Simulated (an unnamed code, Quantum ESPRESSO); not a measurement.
# Equation of state of zinc blende AlAs

How stiff is zinc blende AlAs under hydrostatic load? Each row relaxes cell and atoms at a set pressure. The phase is followed to these pressures whether or not it stays the stable one.

Calculated with the unnamed code, PBEsol, PAW files of the set soft_1, cutoff 600 eV, Fermi–Dirac smearing 0.02 eV, k-mesh 8×8×8, no spin polarisation, no spin-orbit coupling.

Reference cell, relaxed at zero pressure with PBEsol (F-43m): a = 4.0125 Å, b = 4.0125 Å, c = 4.0125 Å, α = 60.00°, β = 60.00°, γ = 60.00°.

```
atom       x       y       z
  As  0.7500  0.7500  0.7500
  Al  0.0000  0.0000  0.0000
```

| V (Å³/atom) | V/V0 | P (GPa) | E − E0 (meV/atom) |
| --- | --- | --- | --- |
| 24.3346 | 1.0655 | −3.997 | 19.7 |
| 21.4923 | 0.9410 | 4.994 | 19.9 |
| 20.4637 | 0.8960 | 9.994 | 67.4 |
| 18.9368 | 0.8291 | 19.999 | 207.5 |
| 17.8164 | 0.7801 | 29.997 | 380.8 |

V0 = 22.8394 Å³ an atom, where the residual pressure P0 is +0.001 GPa. **Question.** Fit the Birch–Murnaghan law and give the pressure and the energy at V = 19.6323 Å³ an atom, a row left out above.

With the Eulerian strain f = ½[(V0/V)^(2/3) − 1] and F = (P − P0)/[3f(1 + 2f)^(5/2)], the third-order law is the line F = B0 + (3/2) B0 (B′ − 4) f.

```csv
f,F (GPa)
0.09004,73.41
0.06653,73.32
0.03799,73.02
0.02068,72.72
−0.02070,71.57
```

A straight line through the 5 rows: the means are 0.03891 for f and 72.808 for F, Σ(Δx)² = 0.007264 and ΣΔxΔy = 0.1201, so the slope is 0.1201/0.007264 = 16.538 and the intercept 72.808 − (16.538)(0.03891) = 72.165.

Hence B0 = 72.2 GPa and B′ = 4 + (16.5)/(1.5 × 72.2) = 4.15. For the withheld volume f = 0.05307, F = 73.04 GPa and P = 14.97 GPa. The run itself gives 15.00 GPa, so the estimate misses by 0.03 GPa; the fitted rows themselves lie up to 0.10 GPa off the law.

Integrating the same law gives E − E0 = (9/2) B0 V0 f²[1 + (B′ − 4) f] + P0(V0 − V), with 1 GPa Å³ = 6.2415 meV: 131.4 meV an atom. The run itself gives 131.8 meV, so the estimate misses by 0.4 meV; the fitted rows themselves lie up to 0.5 meV off the law.

The same fit over all rows at other levels or in other programs gives B0 = 72 GPa with PBEsol (Quantum ESPRESSO, GBRV).

Wall times in the study that this comes from, which may hold more runs than are used here (PBEsol, AlAs, 2 atoms), on shared hosts:

| program | run | k-mesh | cutoff | hardware | runs | wall time |
| --- | --- | --- | --- | --- | --- | --- |
| unnamed code | cell relaxation | 9×9×9 | 600 eV | 4 threads of Arm Neoverse V1 | 1 | 4.3 s |
| unnamed code | cell relaxation and bands | 8×8×8 | 600 eV | 4 threads of Arm Neoverse V1 | 7 | 4.2 to 6.9 s each |

[Logs are printed without paths, hosts, clocks, repeated set-up lines and the standing remarks that a program may print on its own settings, such as how far it seeks lower states.]

[This study's Quantum ESPRESSO runs used version 7.5.]
